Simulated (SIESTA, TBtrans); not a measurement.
# Green-function transport: 1 layer of Cu in W(100), on the host's in-plane sites (relaxed at zero bias, lead layers held), first of a series, part 3 of 3

How does the conductance change along a series of junctions, the first being 1 layer of Cu in W(100), on the host's in-plane sites (relaxed at zero bias, lead layers held)? The current runs along the third cell vector; the first and last atoms are layers of the leads.

SIESTA 5.4.2 and TBtrans 5.4.2; PBE, numerical atomic orbitals (DZP), PseudoDojo norm-conserving files converted to PSML; Green functions with half-infinite leads (the session's first sound run).

So far, conductance (G₀): step 5 (transmission at zero bias, 14 atoms, case layers 1) 0.455. Also open channels of the lead: step 5 1.35.

In doubt: a PseudoDojo file used here is known to give poor structures and forces (steps 5, 7, 8, 9, 10, 11), which bears on pressures, cells, forces and phonons.

### Step 7. Transmission at zero bias, 14 atoms, case layers 2

This step: PBE, numerical atomic orbitals (DZP), PseudoDojo norm-conserving files converted to PSML; Hamiltonian of the periodic cell between leads' self-energies (TBtrans 5.4.2).

Input file TBT.fdf:

```
TS.Voltage 0 eV
TBT.HS DEV.TSHS
%block TBT.k
  16 0 0 0.0
  0 16 0 0.0
  0 0 1 0.0
%endblock TBT.k
%block TBT.Contour.line
  from -1.02 eV to 1.02 eV
  delta 0.04 eV
  method mid-rule
%endblock TBT.Contour.line
TBT.T.Bulk true
TBT.DOS.Gf true
TBT.T.Eig 0
TBT.Elecs.Eta 0.0001 eV
%include DEV.fdf
```

Started as:

```console
OMP_NUM_THREADS=1 mpirun -n 4 tbtrans TBT.fdf > s1.tbt0.out
```

Log:

```text
[set-up: chosen lines alone; mixer, timer, moment and ruler lines and repeats of a warning are left out throughout]
                           *  WELCOME TO TBtrans  *
reinit: Reading from file TBT.fdf
reinit: System Label: DEV
tbt: Number of transport k-points = 130
tbt: Electronic temperature (reference)             =  300.0000 K
tbt: No applied bias
tbt:           >> Electrodes <<
tbt: >> Left
tbt:   Chemical shift                               =    0.000000 eV
tbt:   Electronic temperature                       =  300.000000 K
[...]
tbt:   Chemical shift                               =    0.000000 eV
tbt:   Electronic temperature                       =  300.000000 K
tbt:   Electrode self-energy imaginary Eta          =  0.1000E-03 eV
ts:              >> TBtrans contour <<
 Left principal cell is perfect!
 Right principal cell is perfect!
Region (6): [A]-device
  [ 5 -- 10 ]
  [ 1 -- 4 ]
  [ 5 -- 8 ]
  [ 11 -- 14 ]
  [ 7 -- 10 ]
Region (3): [TRI] device region
tbt: [memory] sum of electrode and sparse: 8.788 MB
tbt: Estimated file size of DEV.TBT.nc: 6.812 MB
[...]
Currents (ensure entire Fermi function window):
Left -> Right, V [V] / I [A]:  0.00000     V /  0.00000     A
Left -> Right, V [V] / P [W]:  0.00000     V /  0.00000     W
```

Elapsed: 71 s, on 4 MPI ranks of Arm Neoverse V2, shared host; peak memory 0.21 GiB.

One spin. Transmission against energy, zero at the Fermi level:

| energy (eV) | transmission |
| --- | --- |
| -1.000 | 0.673 |
| -0.960 | 0.661 |
| -0.880 | 0.598 |
| -0.840 | 0.583 |
| -0.800 | 0.511 |
| -0.720 | 0.401 |
| -0.680 | 0.418 |
| -0.640 | 0.368 |
| -0.560 | 0.269 |
| -0.520 | 0.272 |
| -0.440 | 0.297 |
| -0.400 | 0.314 |
| -0.360 | 0.319 |
| -0.280 | 0.324 |
| -0.240 | 0.266 |
| -0.200 | 0.258 |
| -0.120 | 0.225 |
| -0.080 | 0.282 |
| -0.040 | 0.302 |
| 0.000 | 0.278 |
| 0.040 | 0.274 |
| 0.080 | 0.305 |
| 0.120 | 0.274 |
| 0.200 | 0.300 |
| 0.240 | 0.286 |
| 0.280 | 0.259 |
| 0.360 | 0.284 |
| 0.400 | 0.293 |
| 0.440 | 0.328 |
| 0.520 | 0.337 |
| 0.560 | 0.357 |
| 0.640 | 0.378 |
| 0.680 | 0.323 |
| 0.720 | 0.328 |
| 0.800 | 0.284 |
| 0.840 | 0.318 |
| 0.880 | 0.305 |
| 0.960 | 0.315 |
| 1.000 | 0.351 |

The conductance is 0.284 G0, 0.62 times that of the case layers 1. Per area that is a resistance of 0.00460 Ω µm², or 3.62 fΩ m² once the contact resistance of the lead's 1.338 channels (thermal mean) is taken off.

### Step 8. Transmission at zero bias, 16 atoms, case layers 3

System of this step: 3 layers of Cu in W(100), on the host's in-plane sites as built, then relaxed. The cell holds 16 atoms: 13 W and 3 Cu. Its edges and angles: a = 3.180 Å, b = 3.180 Å, c = 24.247 Å, α = 90.0°, β = 90.0°, γ = 90.0°. Regions: left electrode layer, 4 atoms (4 W); scattering region, 8 atoms (5 W and 3 Cu); right electrode layer, 4 atoms (4 W). The structure's axis is c.

Changed here: layers 3. The self-consistent run for this step, of the same form as before, is left out; it ended after 29 cycles.

TBT.fdf is that of step 7.

Started as:

```console
OMP_NUM_THREADS=1 mpirun -n 4 tbtrans TBT.fdf > s2.tbt0.out
```

Log:

```text
[set-up: chosen lines alone; mixer, timer, moment and ruler lines and repeats of a warning are left out throughout]
                           *  WELCOME TO TBtrans  *
reinit: Reading from file TBT.fdf
reinit: System Label: DEV
tbt: Number of transport k-points = 130
tbt: Electronic temperature (reference)             =  300.0000 K
tbt: No applied bias
tbt:           >> Electrodes <<
tbt: >> Left
tbt:   Chemical shift                               =    0.000000 eV
tbt:   Electronic temperature                       =  300.000000 K
[...]
tbt:   Chemical shift                               =    0.000000 eV
tbt:   Electronic temperature                       =  300.000000 K
tbt:   Electrode self-energy imaginary Eta          =  0.1000E-03 eV
ts:              >> TBtrans contour <<
 Left principal cell is perfect!
 Right principal cell is perfect!
Region (8): [A]-device
  [ 5 -- 12 ]
  [ 1 -- 4 ]
  [ 5 -- 8 ]
  [ 13 -- 16 ]
  [ 9 -- 12 ]
Region (2): [TRI] device region
tbt: [memory] sum of electrode and sparse: 9.577 MB
tbt: Estimated file size of DEV.TBT.nc: 7.773 MB
[...]
Currents (ensure entire Fermi function window):
Left -> Right, V [V] / I [A]:  0.00000     V /  0.00000     A
Left -> Right, V [V] / P [W]:  0.00000     V /  0.00000     W
```

Elapsed: 74 s, on 4 MPI ranks; peak memory 0.22 GiB.

One spin. Transmission against energy, zero at the Fermi level:

| energy (eV) | transmission |
| --- | --- |
| -1.000 | 0.509 |
| -0.920 | 0.508 |
| -0.800 | 0.493 |
| -0.720 | 0.470 |
| -0.600 | 0.425 |
| -0.520 | 0.390 |
| -0.440 | 0.320 |
| -0.320 | 0.262 |
| -0.240 | 0.253 |
| -0.160 | 0.260 |
| -0.040 | 0.267 |
| 0.000 | 0.261 |
| 0.040 | 0.305 |
| 0.160 | 0.275 |
| 0.200 | 0.302 |
| 0.240 | 0.278 |
| 0.320 | 0.299 |
| 0.440 | 0.262 |
| 0.520 | 0.267 |
| 0.600 | 0.282 |
| 0.720 | 0.248 |
| 0.800 | 0.244 |
| 0.920 | 0.254 |
| 1.000 | 0.274 |

The conductance is 0.274 G0, 0.60 times that of the case layers 1. Per area that is a resistance of 0.00477 Ω µm², or 3.79 fΩ m² once the contact resistance of the lead's 1.338 channels (thermal mean) is taken off.

### Step 9. Transmission at zero bias, 16 atoms, case layers 4

System of this step: 4 layers of Cu in W(100), on the host's in-plane sites as built, then relaxed. The cell holds 16 atoms: 12 W and 4 Cu. Its edges and angles: a = 3.180 Å, b = 3.180 Å, c = 23.849 Å, α = 90.0°, β = 90.0°, γ = 90.0°. Regions: left electrode layer, 4 atoms (4 W); scattering region, 8 atoms (4 W and 4 Cu); right electrode layer, 4 atoms (4 W). The structure's axis is c.

Changed here: layers 4. The self-consistent run for this step, of the same form as before, is left out; it ended after 39 cycles.

TBT.fdf is that of step 8.

Started as:

```console
OMP_NUM_THREADS=1 mpirun -n 4 tbtrans TBT.fdf > s3.tbt0.out
```

Log:

```text
[set-up: chosen lines alone; mixer, timer, moment and ruler lines and repeats of a warning are left out throughout]
                           *  WELCOME TO TBtrans  *
reinit: Reading from file TBT.fdf
reinit: System Label: DEV
tbt: Number of transport k-points = 130
tbt: Electronic temperature (reference)             =  300.0000 K
tbt: No applied bias
tbt:           >> Electrodes <<
tbt: >> Left
tbt:   Chemical shift                               =    0.000000 eV
tbt:   Electronic temperature                       =  300.000000 K
[...]
tbt:   Chemical shift                               =    0.000000 eV
tbt:   Electronic temperature                       =  300.000000 K
tbt:   Electrode self-energy imaginary Eta          =  0.1000E-03 eV
ts:              >> TBtrans contour <<
 Left principal cell is perfect!
 Right principal cell is perfect!
Region (8): [A]-device
  [ 5 -- 12 ]
  [ 1 -- 4 ]
  [ 5 -- 8 ]
  [ 13 -- 16 ]
  [ 9 -- 12 ]
Region (3): [TRI] device region
tbt: [memory] sum of electrode and sparse: 9.332 MB
tbt: Estimated file size of DEV.TBT.nc: 7.773 MB
[...]
Currents (ensure entire Fermi function window):
Left -> Right, V [V] / I [A]:  0.00000     V /  0.00000     A
Left -> Right, V [V] / P [W]:  0.00000     V /  0.00000     W
```

It took 74 s on 4 MPI ranks; peak memory 0.22 GiB.

One spin. Table of transmission by energy, zero at the Fermi level:

| energy (eV) | transmission |
| --- | --- |
| -1.000 | 0.454 |
| -0.920 | 0.454 |
| -0.880 | 0.431 |
| -0.800 | 0.405 |
| -0.720 | 0.420 |
| -0.640 | 0.395 |
| -0.600 | 0.373 |
| -0.520 | 0.365 |
| -0.440 | 0.326 |
| -0.360 | 0.281 |
| -0.320 | 0.266 |
| -0.240 | 0.245 |
| -0.160 | 0.192 |
| -0.120 | 0.189 |
| -0.040 | 0.195 |
| 0.000 | 0.178 |
| 0.040 | 0.175 |
| 0.120 | 0.152 |
| 0.160 | 0.158 |
| 0.240 | 0.167 |
| 0.320 | 0.141 |
| 0.360 | 0.156 |
| 0.440 | 0.174 |
| 0.520 | 0.200 |
| 0.600 | 0.206 |
| 0.640 | 0.190 |
| 0.720 | 0.222 |
| 0.800 | 0.337 |
| 0.880 | 0.328 |
| 0.920 | 0.353 |
| 1.000 | 0.383 |

The conductance is 0.182 G0, 0.40 times that of the case layers 1. Per area that is a resistance of 0.00716 Ω µm², or 6.18 fΩ m² once the contact resistance of the lead's 1.338 channels (thermal mean) is taken off.

### Step 10. Transmission at zero bias, 18 atoms, case layers 6

System of this step: 6 layers of Cu in W(100), on the host's in-plane sites as built, then relaxed. The cell holds 18 atoms: 12 W and 6 Cu. Cell: a = 3.180 Å, b = 3.180 Å, c = 26.234 Å, α = 90.0°, β = 90.0°, γ = 90.0°. Regions: left electrode layer, 4 atoms (4 W); scattering region, 10 atoms (4 W and 6 Cu); right electrode layer, 4 atoms (4 W). The structure's axis is c.

Changed here: layers 6. The self-consistent run for this step, of the same form as before, is left out; it ended after 37 cycles.

TBT.fdf is that of step 9.

Started as:

```console
OMP_NUM_THREADS=1 mpirun -n 4 tbtrans TBT.fdf > s4.tbt0.out
```

Log:

```text
[set-up: chosen lines alone; mixer, timer, moment and ruler lines and repeats of a warning are left out throughout]
                           *  WELCOME TO TBtrans  *
reinit: Reading from file TBT.fdf
reinit: System Label: DEV
tbt: Number of transport k-points = 130
tbt: Electronic temperature (reference)             =  300.0000 K
tbt: No applied bias
tbt:           >> Electrodes <<
tbt: >> Left
tbt:   Chemical shift                               =    0.000000 eV
tbt:   Electronic temperature                       =  300.000000 K
[...]
tbt:   Electronic temperature                       =  300.000000 K
tbt:   Electrode self-energy imaginary Eta          =  0.1000E-03 eV
ts:              >> TBtrans contour <<
 Left principal cell is perfect!
 Right principal cell is perfect!
Region (10): [A]-device
  [ 5 -- 14 ]
  [ 1 -- 4 ]
  [ 5 -- 8 ]
  [ 15 -- 18 ]
  [ 11 -- 14 ]
Region (4): [TRI] device region
tbt: [memory] sum of electrode and sparse: 9.936 MB
tbt: Estimated file size of DEV.TBT.nc: 8.734 MB
[...]
Currents (ensure entire Fermi function window):
Left -> Right, V [V] / I [A]:  0.00000     V /  0.00000     A
Left -> Right, V [V] / P [W]:  0.00000     V /  0.00000     W
```

Wall time 76 s (4 MPI ranks); peak memory 0.23 GiB.

One spin. The transmission by energy, zero at the Fermi level:

energy (eV), transmission and a bar from the least value:
```
   -1.000      0.458 ##############################
   -0.960      0.459 ##############################
   -0.880      0.407 ########################
   -0.840      0.394 ######################
   -0.800      0.389 ######################
   -0.720      0.340 ################
   -0.680      0.332 ###############
   -0.640      0.316 #############
   -0.560      0.265 ########
   -0.520      0.267 ########
   -0.440      0.275 #########
   -0.400      0.289 ##########
   -0.360      0.336 ################
   -0.320      0.348 #################
   -0.280      0.300 ############
   -0.240      0.331 ###############
   -0.200      0.282 #########
   -0.120      0.217 ##
   -0.080      0.200 
   -0.040      0.227 ###
    0.000      0.219 ##
    0.040      0.231 ####
    0.080      0.246 #####
    0.120      0.215 ##
    0.200      0.229 ###
    0.240      0.204 
    0.280      0.235 ####
    0.360      0.276 #########
    0.400      0.259 #######
    0.440      0.253 ######
    0.520      0.286 ##########
    0.560      0.320 ##############
    0.600      0.337 ################
    0.640      0.315 #############
    0.680      0.327 ###############
    0.720      0.331 ###############
    0.800      0.359 ##################
    0.840      0.374 ####################
    0.880      0.383 #####################
    0.960      0.405 ########################
    1.000      0.413 #########################
```

The conductance is 0.224 G0, 0.49 times that of the case layers 1. Per area that is a resistance of 0.00583 Ω µm², or 4.86 fΩ m² once the contact resistance of the lead's 1.338 channels (thermal mean) is taken off.

### Step 11. Transmission at zero bias, 20 atoms, case layers 8

System of this step: 8 layers of Cu in W(100), on the host's in-plane sites as built, then relaxed. The cell holds 20 atoms: 12 W and 8 Cu. Cell: a = 3.180 Å, b = 3.180 Å, c = 28.618 Å, α = 90.0°, β = 90.0°, γ = 90.0°. Regions: left electrode layer, 4 atoms (4 W); scattering region, 12 atoms (4 W and 8 Cu); right electrode layer, 4 atoms (4 W). The structure's axis is c.

Changed here: layers 8. The self-consistent run for this step, of the same form as before, is left out; it ended after 74 cycles.

TBT.fdf is that of step 10.

Started as:

```console
OMP_NUM_THREADS=1 mpirun -n 4 tbtrans TBT.fdf > s5.tbt0.out
```

Log:

```text
[set-up: chosen lines alone; mixer, timer, moment and ruler lines and repeats of a warning are left out throughout]
                           *  WELCOME TO TBtrans  *
reinit: Reading from file TBT.fdf
reinit: System Label: DEV
tbt: Number of transport k-points = 130
tbt: Electronic temperature (reference)             =  300.0000 K
tbt: No applied bias
tbt:           >> Electrodes <<
tbt: >> Left
tbt:   Chemical shift                               =    0.000000 eV
tbt:   Electronic temperature                       =  300.000000 K
[...]
tbt:   Electronic temperature                       =  300.000000 K
tbt:   Electrode self-energy imaginary Eta          =  0.1000E-03 eV
ts:              >> TBtrans contour <<
 Left principal cell is perfect!
 Right principal cell is perfect!
Region (12): [A]-device
  [ 5 -- 16 ]
  [ 1 -- 4 ]
  [ 5 -- 8 ]
  [ 17 -- 20 ]
  [ 13 -- 16 ]
Region (3): [TRI] device region
tbt: [memory] sum of electrode and sparse: 10.603 MB
tbt: Estimated file size of DEV.TBT.nc: 9.695 MB
[...]
Currents (ensure entire Fermi function window):
Left -> Right, V [V] / I [A]:  0.00000     V /  0.00000     A
Left -> Right, V [V] / P [W]:  0.00000     V /  0.00000     W
```

It took 78 s on 4 MPI ranks; peak memory 0.25 GiB.

One spin. The transmission by energy, zero at the Fermi level:

| energy (eV) | transmission |
| --- | --- |
| -1.000 | 0.424 |
| -0.920 | 0.434 |
| -0.840 | 0.467 |
| -0.800 | 0.404 |
| -0.720 | 0.383 |
| -0.680 | 0.414 |
| -0.600 | 0.341 |
| -0.520 | 0.263 |
| -0.440 | 0.234 |
| -0.320 | 0.232 |
| -0.280 | 0.267 |
| -0.240 | 0.235 |
| -0.160 | 0.195 |
| -0.040 | 0.179 |
| 0.000 | 0.188 |
| 0.040 | 0.220 |
| 0.080 | 0.271 |
| 0.160 | 0.214 |
| 0.240 | 0.180 |
| 0.320 | 0.201 |
| 0.440 | 0.213 |
| 0.520 | 0.296 |
| 0.560 | 0.313 |
| 0.600 | 0.309 |
| 0.720 | 0.279 |
| 0.800 | 0.374 |
| 0.920 | 0.441 |
| 1.000 | 0.457 |

The conductance is 0.199 G0, 0.44 times that of the case layers 1. Per area that is a resistance of 0.00655 Ω µm², or 5.57 fΩ m² once the contact resistance of the lead's 1.338 channels (thermal mean) is taken off.

### Step 12. Side by side

The series side by side:

| case | conductance (G₀) |
| --- | --- |
| layers 1 | 0.4553 |
| layers 2 | 0.2839 |
| layers 3 | 0.2737 |
| layers 4 | 0.1823 |
| layers 6 | 0.2238 |
| layers 8 | 0.1993 |

The runs together. Table of transmission by energy, zero at the Fermi level:

| energy (eV) | layers 1 | layers 2 | layers 3 | layers 4 | layers 6 | layers 8 |
| --- | --- | --- | --- | --- | --- | --- |
| -1.000 | 0.822 | 0.673 | 0.509 | 0.454 | 0.458 | 0.424 |
| -0.920 | 0.772 | 0.654 | 0.508 | 0.454 | 0.435 | 0.434 |
| -0.840 | 0.727 | 0.583 | 0.483 | 0.452 | 0.394 | 0.467 |
| -0.760 | 0.642 | 0.458 | 0.468 | 0.397 | 0.352 | 0.395 |
| -0.680 | 0.588 | 0.418 | 0.466 | 0.418 | 0.332 | 0.414 |
| -0.600 | 0.560 | 0.317 | 0.425 | 0.373 | 0.280 | 0.341 |
| -0.520 | 0.505 | 0.272 | 0.390 | 0.365 | 0.267 | 0.263 |
| -0.440 | 0.457 | 0.297 | 0.320 | 0.326 | 0.275 | 0.234 |
| -0.360 | 0.449 | 0.319 | 0.269 | 0.281 | 0.336 | 0.239 |
| -0.280 | 0.446 | 0.324 | 0.261 | 0.263 | 0.300 | 0.267 |
| -0.200 | 0.437 | 0.258 | 0.245 | 0.204 | 0.282 | 0.205 |
| -0.120 | 0.439 | 0.225 | 0.259 | 0.189 | 0.217 | 0.187 |
| -0.040 | 0.460 | 0.302 | 0.267 | 0.195 | 0.227 | 0.179 |
| 0.000 | 0.459 | 0.278 | 0.261 | 0.178 | 0.219 | 0.188 |
| 0.040 | 0.450 | 0.274 | 0.305 | 0.175 | 0.231 | 0.220 |
| 0.120 | 0.427 | 0.274 | 0.239 | 0.152 | 0.215 | 0.242 |
| 0.200 | 0.465 | 0.300 | 0.302 | 0.176 | 0.229 | 0.203 |
| 0.280 | 0.461 | 0.259 | 0.300 | 0.127 | 0.235 | 0.201 |
| 0.360 | 0.501 | 0.284 | 0.297 | 0.156 | 0.276 | 0.240 |
| 0.440 | 0.496 | 0.328 | 0.262 | 0.174 | 0.253 | 0.213 |
| 0.520 | 0.535 | 0.337 | 0.267 | 0.200 | 0.286 | 0.296 |
| 0.600 | 0.563 | 0.351 | 0.282 | 0.206 | 0.337 | 0.309 |
| 0.680 | 0.600 | 0.323 | 0.256 | 0.190 | 0.327 | 0.249 |
| 0.760 | 0.671 | 0.330 | 0.242 | 0.277 | 0.346 | 0.307 |
| 0.840 | 0.705 | 0.318 | 0.259 | 0.335 | 0.374 | 0.448 |
| 0.920 | 0.715 | 0.301 | 0.254 | 0.353 | 0.410 | 0.441 |
| 1.000 | 0.771 | 0.351 | 0.274 | 0.383 | 0.413 | 0.457 |

### Step 13. The series

This step: conductance over a series of junctions (SIESTA post-processed).

The members are gathered to read the trend.

Table of conductance by layers:

| layers | conductance (G0 = 2e²/h, a cell) |
| --- | --- |
| 1.00 | 0.455 |
| 2.00 | 0.284 |
| 3.00 | 0.274 |
| 4.00 | 0.182 |
| 6.00 | 0.224 |
| 8.00 | 0.199 |

### Step 14. Summary of results

* conductance, layers 1: 0.455 G₀
* conductance, layers 8: 0.199 G₀
* largest force component left on a free atom in the relaxation shown, at its settings: 0.0782 eV/Å

What this shows: The conductance goes from 0.455 to 0.199 G0 as the number of layers goes from 1 to 8, not monotonically: its largest value, 0.455 G0, lies at 1 and its least, 0.182 G0, at 4. In the case layers 1 the junction passes 34 % of what the lead's channels allow. In the case layers 6 T(E) doesn't run one way near the Fermi level; it lies from 0.20 to 0.25 within 0.08 eV. The transverse mesh and the energy step were not refined, so the conductance is not shown to be converged. The join to the bulk electrodes is poor in 1 of the transmission runs shown, as the density of states beside them shows, so differences of a few per cent between cases aren't significant. The film keeps the host's in-plane lattice and layer stacking, a strained phase that need not be stable. On a (100) face fcc and bcc stackings are joined by the ratio c/a, 1 for bcc and 1.41 for fcc; the thickest film has 0.77. Spin-orbit coupling is left out. Of the session's 28 records, 17 are not shown: repeated electrode runs and relaxations, cycles of the same form as earlier ones, some side tests of settings, or summaries that rest on unsound runs.

[Logs are printed without paths, hosts, clocks, repeated set-up lines and the standing remarks that a program may print on its own settings, such as how far it seeks lower states.]

[Hosts, paths, dates, database ids (printed as entryN), source tags and the programs' standing remarks are cut or masked in the printed files.]

[The hand estimate by Mott's formula is printed only where it lies within 25 % of the full integral.]
